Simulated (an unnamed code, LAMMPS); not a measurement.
# An extra electron or hole in glassy 58SiO2-23Al2O3-8K2O-8MgO-4Sc2O3 (mol %) (90 atoms), part 2 of 4

Does an extra electron or hole in glassy 58SiO2-23Al2O3-8K2O-8MgO-4Sc2O3 (mol %) (90 atoms) stay spread out, or do the atoms trap it?

unnamed code; Kohn-Sham DFT, PBE, PAW (set soft_2), plane waves.

The cell: 15 Si, 12 Al, 4 K, 2 Mg, 2 Sc and 55 O. The quench rate of 10 K/ps far exceeds what a furnace or splat quench reaches. The starting topology of bonds comes from the classical model. Sampling is at Γ alone, for a cell whose shortest periodic width is 10 Å.

So far. Step 2 (Single point at the start): The r.m.s. force at the start is 0.84 eV/Å. Step 3 (Relaxation): The relaxation converged after 15 steps, 3.91 eV below its start, with a largest force component of 0.033 eV/Å.

### 4. Single point at the relaxed geometry

One more single point at the end of the walk gives the fuller output and checks the residual forces.

Input file input.yaml:

```yaml
crystal:
  lattice:
    - [10.39302, 0.0, 0.0]
    - [0.0, 10.39302, 0.0]
    - [0.0, 0.0, 10.39302]
  atoms:
    - { symbol: Si, position: [0.02287, 0.49508, 0.43487] }
    - { symbol: Si, position: [0.22685, 0.00157, 0.56541] }
    - { symbol: Si, position: [0.41219, 0.37903, 0.64174] }
    - { symbol: Si, position: [0.83182, 0.77705, 0.633] }
    - { symbol: Si, position: [0.00147, 0.11528, 0.72208] }
    - { symbol: Si, position: [0.23992, 0.69914, 0.5139] }
    [... 78 atom lines left out ...]
    - { symbol: O, position: [0.23926, 0.66744, 0.67392] }
    - { symbol: O, position: [0.75199, 0.24824, 0.90255] }
    - { symbol: O, position: [0.76569, 0.84822, 0.7558] }
    - { symbol: O, position: [0.89274, 0.41244, 0.03098] }
    - { symbol: O, position: [0.08306, 0.0784, 0.58541] }
    - { symbol: O, position: [0.50195, 0.30949, 0.01622] }
kpoints:
  mp_grid: { grid: [1, 1, 1] }
hamiltonian:
  xc: pbe
scf:
  occupations: { method: fixed }
output:
  forces: true
  stress: true
  populations: intrinsic
  dos:
    method: { smearing: { sigma: 0.15 } }
    de: 0.1
    projected: { site_lists: { Al: [Al], K: [K], Mg: [Mg], O: [O], Sc: [Sc] } }
  eigenvalues: true
  write_density: true
  write_potential: true
  volumetric_format: npy
```

Launch:

```sh
$ dft run input.yaml --threads 4 --pin off --max-ram 8192MiB --backend cpu --events-out ev --progress --plain --runs-dir out
```

Numbers of over 12 decimals in the logs are rounded to 6 here.

The log of the run:

```text
[...]
Crystal: 90 atoms, lattice volume = 1122.601 Å³
Basis set: ecut = 420 eV, 21975 PW (Γ), exchange–correlation on 144×144×144 points (8 copies of the dense FFT grid, shifted against one another)
Bands: 342, of which v1, the nominal top of the filled ones, is band 252 counted from 1 (251 counted from 0)
Symmetry: 1 space group operations
[...]
k-points: 1
[...]
SCF iter   1: F=—  HF=-61576.985471 eV  |F-HF|=—  |Δ(HF+E_count)|=         —  Δρ=2.06e-3  dr2=6.21e-2  ethr=1.77e-3  ⟨swp⟩=5.0  Hψ=1224  notcnv=0  defer=88
[...]
SCF iter   9: F=-61576.989099 eV  HF=-61576.989099 eV  |F-HF|=1.45e-8  |Δ(HF+E_count)|=   2.06e-7  Δρ=2.17e-6  dr2=5.31e-8  ethr=1.98e-11  ⟨swp⟩=20.0  Hψ=3474  notcnv=0
SCF 1 converged in 9 iterations: F = -61576.989099 eV  dr2 = 5.31e-8
[...]
SCF converged after 9 iterations
Free energy (F): -61576.989099 eV
[...]
Internal energy: -61576.989099 eV  (E = F + TS)
E sigma→0 (E₀):  -61576.989099 eV
Fermi energy:    4.450262 eV
[...]
--- Forces (eV/Å), atoms counted from 1 ---
  atom   1  Si     0.00655203    -0.01778887    -0.00351991
  atom   2  Si     0.00517012     0.00125259    -0.01463967
  atom   3  Si     0.02533603    -0.00487647     0.00698783
  atom   4  Si    -0.01014278     0.00756513    -0.01780145
  atom   5  Si    -0.01954368    -0.01493415     0.00652155
  atom   6  Si    -0.00278149     0.00611070    -0.00551453
  atom   7  Si    -0.00980769    -0.00506483    -0.01036228
  atom   8  Si    -0.01406045     0.02248250     0.00767536
  atom   9  Si     0.01153168     0.00598193    -0.01678002
  atom  10  Si     0.01217263     0.00398677     0.01077366
  atom  11  Si    -0.00493945     0.02765774    -0.01669355
  atom  12  Si    -0.01472037    -0.00276434     0.00951832
  atom  13  Si     0.00174734     0.00506671    -0.00113659
  atom  14  Si    -0.00384399     0.00079307     0.00167804
[...]
atom  89  O     -0.00177485     0.00334948     0.00603152
  atom  90  O      0.00120527    -0.00107862    -0.00561618
  max |Σ_I F_I| component: 3.37e-5 eV/Å
--- Stress (GPa, compression-positive) ---
        2.439265      -0.333638       0.064066
       -0.333635       3.432020      -0.930313
        0.064060      -0.930307       2.779412
  P = ⅓ Tr σ = 2.8836 GPa (28.836 kbar)
--- Band table (eV) ---
[...]
--- intrinsic populations: 90 sites ---
  site symbol       q [e]
     0     Si      2.3136
     1     Si      2.3056
     2     Si      2.3202
[...]
89      O      6.8575
  spilling = 0.000000 (of n_electrons = 504.000000)
```

The job ended after 14 s (4 threads of Arm Neoverse V2, shared host; peak memory 1.5 GiB; 54 s of CPU time).

Numbers from this run:

* free energy: -61576.9891 eV
* free energy per atom: -684.1888 eV/atom
* SCF cycles: 9
* pressure: 2.884 GPa
* r.m.s. force component: 0.0096 eV/Å
* longest force: 0.03654 eV/Å
* Fermi energy: 4.45 eV
* gap (highest filled to lowest empty level): 3.938 eV

Intrinsic-atomic-orbital charges by element:

| element | coordination | atoms | mean charge (e) | spread | least | most |
| --- | --- | --- | --- | --- | --- | --- |
| Al | all | 12 | 1.32 | 0.0262 | 1.26 | 1.37 |
| K | all | 4 | 0.877 | 0.0047 | 0.872 | 0.882 |
| Mg | all | 2 | 1.66 | 0.0038 | 1.65 | 1.66 |
| O | all | 55 | -0.918 | 0.0534 | -1.13 | -0.835 |
| Sc | all | 2 | 1.27 | 0.0253 | 1.24 | 1.29 |
| Si | all | 15 | 1.69 | 0.0181 | 1.65 | 1.72 |

States in the cell by windows of 1 eV, zero at the Fermi level; the larger projections on atomic orbitals stand beside the total:

| from (eV) | to (eV) | total | O p | O s | K p |
| --- | --- | --- | --- | --- | --- |
| -18 | -17 | 47.5 | 0.5 | 37.1 | 0.0 |
| -17 | -16 | 16.6 | 0.2 | 13.4 | 0.0 |
| -16 | -15 | 3.9 | 0.0 | 3.2 | 0.0 |
| -15 | -12 | 0.0 | 0.0 | 0.0 | 0.0 |
| -12 | -11 | 22.6 | 0.3 | 0.1 | 22.0 |
| -11 | -10 | 1.4 | 0.0 | 0.0 | 1.4 |
| -10 | -9 | 0.1 | 0.1 | 0.0 | 0.0 |
| -9 | -8 | 7.5 | 5.0 | 0.4 | 0.0 |
| -8 | -7 | 11.5 | 7.9 | 0.6 | 0.0 |
| -7 | -6 | 19.2 | 13.9 | 0.7 | 0.0 |
| -6 | -5 | 31.2 | 23.7 | 0.8 | 0.0 |
| -5 | -4 | 43.3 | 34.4 | 1.2 | 0.1 |
| -4 | -3 | 49.5 | 42.2 | 1.1 | 0.1 |
| -3 | -2 | 59.8 | 54.4 | 0.8 | 0.1 |
| -2 | -1 | 64.1 | 60.2 | 0.5 | 0.1 |
| -1 | 0 | 42.7 | 40.8 | 0.2 | 0.0 |
| 0 | 1 | 1.1 | 1.0 | 0.0 | 0.0 |
| 1 | 3 | 0.0 | 0.0 | 0.0 | 0.0 |
| 3 | 4 | 1.6 | 0.0 | 0.4 | 0.0 |
| 4 | 5 | 7.5 | 0.6 | 0.3 | 0.0 |

With fixed occupations the program's Fermi level is the highest filled level; weight inside the gap is the broadening of levels at its edges.

Between -26 and -18 eV lie 42 more states.

The stored curve holds about 464 of the 504 electrons; the rest, give or take the few that broadening carries across the Fermi level, lie in deeper levels below its range.

Not all projections were asked for or kept, so they needn't add up to the total.

The levels nearest the highest filled one (over half full), pooled over k-points and spins:

| level less the highest filled one (eV) | occupation |
| --- | --- |
| -0.388 | 2 |
| -0.367 | 2 |
| -0.276 | 2 |
| -0.152 | 2 |
| -0.130 | 2 |
| 0 | 2 |
| 3.94 | 0 |
| 4.32 | 0 |
| 4.70 | 0 |
| 4.87 | 0 |
| 5.05 | 0 |
| 5.12 | 0 |

Electrostatic potential energy in the ac plane at fractional y = 0.257, with atoms of Si and K and Sc and O within 0.2 Å of it. With pseudopotentials it is smooth inside the atoms' cores, unlike the true potential.

Values in eV, 13 rows by 16 columns, each cell a mean:
```
 10  10   7 -16 -37 -20   5   5  -5  -6   2  -8 -23 -12   0   9
  9  10   7  -7 -26 -11   5   3 -19 -35  -8 -17 -26   5  10  11
-31 -14   9   8   6   7   9   2  -6  -8   1   8  10  11  11   4
-15  -4   8  10  10  10   7 -28 -28   7   9  10  11  11  10   6
  8   8   9  10  11   9   6  -1   1  11  11  11  11  11  10   9
  8   8   9  10  10   9   7   8  10  10  10  10  11  11  10   8
  1   5   8   9   8   4   2   7   8   6   3   5   9  10   8   3
 -7   2   8   9   4  -9 -10  -2   5  -7 -30 -24   1   8   6  -2
  3   6   9   8  -1  -7  -8   0   6  -9 -35 -29  -1   7   7   4
  9   9   8  -4 -36 -12   7   9   9   5  -1   0   6   9   9   9
 11  10   9   6  -3   7  11  11   9   7   0 -30 -13   7   9  10
 11  11  11  10  10  10  11  11   8   6   4 -15 -15 -19  -3   9
 11  11  10   5  -1   4   9   0  -9   6   7   4 -25 -40 -20   7
```
Columns run along a (10.4 Å; values clipped at the 3rd and 97th percentile), rows up along c (10.4 Å). Atoms in or near the plane, at fractional coordinates: Si at (0.83, 0.04), K at (0.28, 0.93), Sc at (0.67, 0.37), O at (0.72, 0.16), O at (0.28, 0.25), O at (0.04, 0.78), O at (0.49, 0.72), O at (0.75, 0.90).

Valence density in the ac plane at fractional y = 0.257, with atoms of Si and K and Sc and O within 0.2 Å of it. It is the smooth field of the valence electrons, not physical close to the nuclei.

Ten steps, logarithmic in the rise over the least value, from '_' (0.0 e/Å³) to '@' (6.8 e/Å³), each cell a mean:
```
________..--**%%%%##++::--==****++--::--==******==--::....
________..==##%%%%%%**--..::==++****====##@@@@##++::..____
::::::....--**%%%%##++::....--##%%%%**++##@@@@##==::..__..
++**++--..::--++++==::....::--**%%%%**==++####++--..__..--
%%@@%%++::......::......::==++++++++--::::----::..__..--**
@@@@%%++::........__..::==##%%##++--..______________..--**
**##**==::............--**%%@@@@**--..______________..::==
------::......::......--++##%%##++::__________________..::
........____..........::--==++==::..____________________..
____________________....::::::....________________________
____________________....::....____________________________
__________________..::::--::..________..........__________
....____________....::------::..__..::----::........____..
--::....________....::----::::....==##%%##++::::....__..::
--::::....__....::::....::::::::::**@@@@@@##--....______::
..::::::....::======--::..::::::--**@@@@@@##--..________..
..........--++##%%##==--....::::::==**##**==::____________
____......--**@@@@%%++--..........::::--==--::..__________
________..--**%%%%##==::..__........::==**##++--..________
________..::--++++==::..______....::--**@@@@##++::..______
________......::::..______......::::--**%%@@##++--::::....
..______....____________..::------::--==******==--------::
..______............__..--++****==--::::--====--::--==--::
..________..--++++==::::--**####++--::..::--==--::------::
```
Columns run along a (10.4 Å), rows up along c (10.4 Å). Atoms in or near the plane, at fractional coordinates: Si at (0.83, 0.04), K at (0.28, 0.93), Sc at (0.67, 0.37), O at (0.72, 0.16), O at (0.28, 0.25), O at (0.04, 0.78), O at (0.49, 0.72), O at (0.75, 0.90).

Filled and empty levels are parted by 3.94 eV (at Γ alone); a semilocal functional tends to put such gaps too low. In a disordered cell it changes from sample to sample, and tail or defect levels can set it. Mean intrinsic-atomic-orbital charges: Al +1.32, K +0.88, Mg +1.66, O -0.92, Sc +1.27, Si +1.69 e.

### 5. An extra electron, atoms held

The electron count changes by one with the atoms held: a vertical process, on a uniform background, with spin and a narrow Fermi–Dirac smearing. Its energy against the neutral cell hangs on the program's zero of potential.

Input file input.yaml:

```yaml
crystal:
  lattice:
    - [10.39302, 0.0, 0.0]
    - [0.0, 10.39302, 0.0]
    - [0.0, 0.0, 10.39302]
  atoms:
    [... the 90 atom lines of step 4 ...]
total_charge: -1
kpoints:
  mp_grid: { grid: [1, 1, 1] }
hamiltonian:
  xc: pbe
scf:
  occupations: { method: fermi_dirac, width: 0.01 }
  lower_state_search: "off"
output:
  forces: true
  stress: true
  populations: true
  dos:
    method: { smearing: { sigma: 0.1 } }
    de: 0.1
    projected: { site_lists: { Al: [Al], K: [K], Mg: [Mg], O: [O], Sc: [Sc] } }
  eigenvalues: true
  write_density: true
  write_potential: true
  volumetric_format: npy
magnetization:
  spin_polarized: true
  initial_magnetization: 1
```

The log of the run:

```text
[...]
Crystal: 90 atoms, lattice volume = 1122.601 Å³
Basis set: ecut = 420 eV, 21975 PW (Γ), exchange–correlation on 144×144×144 points (8 copies of the dense FFT grid, shifted against one another)
Bands: 343, of which v1, the nominal top of the filled ones, is band 253 counted from 1 (252 counted from 0)
Symmetry: 1 space group operations
[...]
k-points: 1
[...]
Starting moments: Σ|m| = 1 μB on 90 of 90 sites
[...]
SCF iter   1: F=—  HF=-61617.437007 eV  |F-HF|=—  |Δ(HF+E_count)|=         —  Δρ=5.58e-2 (↑5.43e-2 ↓5.58e-2)  dr2=2.03e2  dr2_m=6.01e-1  M=1.000 μB ∫|m|=1.041 μB  β_m=1.00  ethr=3.10e-3  ⟨swp⟩=6.0  Hψ=2972  notcnv=0  defer=150
[...]
spin=Collinear: Resta preconditioning applied to the charge; magnetization (m = ρ↑ − ρ↓) channel mixes plain (no charge-response kernel on spin).
SCF iter   2: F=—  HF=-61583.765316 eV  |F-HF|=—  |Δ(HF+E_count)|=         —  Δρ=3.11e-2 (↑3.06e-2 ↓3.11e-2)  dr2=5.96e1  dr2_m=6.18e-1  M=0.504 μB ∫|m|=0.670 μB  β_m=0.30  ethr=3.10e-3  ⟨swp⟩=3.0  Hψ=1329  notcnv=0  defer=160
[...]
SCF iter   8: F=—  HF=-61568.602436 eV  |F-HF|=—  |Δ(HF+E_count)|=   1.66e-2  Δρ=1.18e-3 (↑1.18e-3 ↓1.14e-3)  dr2=6.28e-3  dr2_m=1.22e-2  M=0.922 μB ∫|m|=0.956 μB  β_m=0.30  ethr=5.85e-6  ⟨swp⟩=2.5  Hψ=1155  notcnv=0  defer=168
[...]
spin-set hold released at iteration 8 (site moments contracting): the magnetisation degrees of freedom join the quasi-Newton model from the next iteration; the mixer history was flushed
SCF iter   9: F=—  HF=-61568.608064 eV  |F-HF|=—  |Δ(HF+E_count)|=   5.63e-3  Δρ=8.69e-4 (↑8.69e-4 ↓8.50e-4)  dr2=3.37e-3  dr2_m=6.77e-3  M=0.949 μB ∫|m|=0.985 μB  β_m=0.65  ethr=1.24e-6  ⟨swp⟩=2.5  Hψ=958  notcnv=0  defer=168
SCF iter  10: F=—  HF=-61568.616992 eV  |F-HF|=—  |Δ(HF+E_count)|=   8.93e-3  Δρ=1.58e-4 (↑1.58e-4 ↓1.23e-4)  dr2=8.34e-4  dr2_m=5.96e-5  M=0.988 μB ∫|m|=1.038 μB  β_m=0.61  ethr=6.67e-7  ⟨swp⟩=3.0  Hψ=1044  notcnv=0  defer=168
[...]
SCF iter  16: F=-61568.619046 eV  HF=-61568.619046 eV  |F-HF|=3.62e-9  |Δ(HF+E_count)|=   7.91e-8  Δρ=8.68e-7 (↑6.96e-7 ↓8.68e-7)  dr2=2.25e-8  dr2_m=1.40e-9  M=0.989 μB ∫|m|=1.043 μB  β_m=0.73  ethr=1.98e-11  ⟨swp⟩=21.0  Hψ=6235  notcnv=0
SCF iter  17: F=-61568.619046 eV  HF=-61568.619046 eV  |F-HF|=4.51e-10  |Δ(HF+E_count)|=   6.23e-9  Δρ=3.50e-7 (↑3.50e-7 ↓2.62e-7)  dr2=3.46e-9  dr2_m=2.39e-10  M=0.989 μB ∫|m|=1.043 μB  ethr=4.46e-12  ⟨swp⟩=5.0  Hψ=3432  notcnv=0
SCF 1 converged in 17 iterations: F = -61568.619046 eV  dr2 = 3.46e-9
[...]
SCF converged after 17 iterations
Magnetization: 0.9894 μB (252.9947 up, 252.0053 down)
Absolute magnetization: 1.0437 μB (∫|ρ↑−ρ↓|, with the PAW one-centre terms)
[...]
Per-site moments (μB) at R_I (Å): [(0.00176418, 0.666695), (0.00286114, 0.651530), (0.000594282, 0.664808), (0.00077837, 0.661023), (0.00161647, 0.663344), [...]
Free energy (F): -61568.619046 eV
[...]
Internal energy: -61568.618382 eV  (E = F + TS)
E sigma→0 (E₀):  -61568.618714 eV
Entropy (-TS):   -0.000663 eV (-0.007 meV/atom)
Fermi energy:    8.401240 eV
[...]
Σ components = -61568.619046   (vs F -61568.619046, Δ=0.00e0)
--- Forces (eV/Å), atoms counted from 1 ---
  atom   1  Si    -0.05932751    -0.33848274    -0.00193048
  atom   2  Si    -0.04358124     0.04220397     0.07840817
  atom   3  Si    -0.03314700    -0.12724054    -0.05429078
  atom   4  Si     0.06182485     0.03373754    -0.09842618
[...]
atom  90  O     -0.04830953     0.03851838    -0.02332549
  max |Σ_I F_I| component: 8.85e-5 eV/Å
--- Stress (GPa, compression-positive) ---
        2.698771      -0.270191       0.060488
       -0.270188       3.738169      -0.892319
        0.060482      -0.892313       3.053023
  P = ⅓ Tr σ = 3.1633 GPa (31.633 kbar)
--- Band table (eV) ---
[...]
--- Löwdin populations: 90 sites ---
  site symbol       q [e]    m [muB]
     0     Si      2.3090     0.0128
     1     Si      2.3046     0.0171
     2     Si      2.3118     0.0039
[...]
89      O      6.7851     0.0026
  spilling = 0.010105 (of n_electrons = 505.000000)
```

The job ended after 39 s (4 threads; peak memory 2.3 GiB).

An extra electron, atoms held: the energy stands 8.37 eV above that of the reference, with a moment of 0.99 μB.

The levels nearest the highest filled one (over half full), pooled over k-points and spins:

| level less the highest filled one (eV) | occupation |
| --- | --- |
| -4.07 | 1 |
| -3.93 | 1 |
| -3.92 | 1 |
| 0 | 0.995 |
| 0.105 | 0.005 |
| 0.609 | 0 |
| 0.705 | 0 |
| 0.915 | 0 |

Spin density in the ac plane at fractional y = 0.257, with atoms of Si and K and Sc and O within 0.2 Å of it.

Ten even steps from '_' (-0.31 × 1e-2 e/Å³) to '@' (3.36 × 1e-2 e/Å³), each cell a mean:
```
..........______..________________..______________........
..........____......__........__..::..____......____......
..........____......__........__..::..______....______....
________..____________........__..::....__________________
__________..________....________....::....________________
::==::____....____....____________..........______________
......____..______....______..____............____________
..__..........____......____..______............__........
........................__________........................
::::........................__..........................::
--::::::..............................................::::
==----::::..............__................____......::----
==----::::............____......::--::....____....::--====
--::::::..............__......::--****--++..__....::--==--
::....................__......::--##@@@@%%::::::::--====--
::..........__________..............++%%####++------------
......________....____........____..--::--++==--------::::
........____..::::..____....________..__....::::::::::::..
..........________________________________................
..........______________________..______..--::__..........
..______________________________......____..::____........
__________________________________......__________....____
__________________________________..............__________
......________________________________........____......__
```
Columns run along a (10.4 Å), rows up along c (10.4 Å). Atoms in or near the plane, at fractional coordinates: Si at (0.83, 0.04), K at (0.28, 0.93), Sc at (0.67, 0.37), O at (0.72, 0.16), O at (0.28, 0.25), O at (0.04, 0.78), O at (0.49, 0.72), O at (0.75, 0.90).

(Continued in part 3 of 4.)

[Logs are printed without paths, hosts, clocks, repeated set-up lines and the standing remarks that a program may print on its own settings, such as how far it seeks lower states.]

[Hosts, paths, dates, database ids (printed as entryN), source tags and the programs' standing remarks are cut or masked in the printed files.]
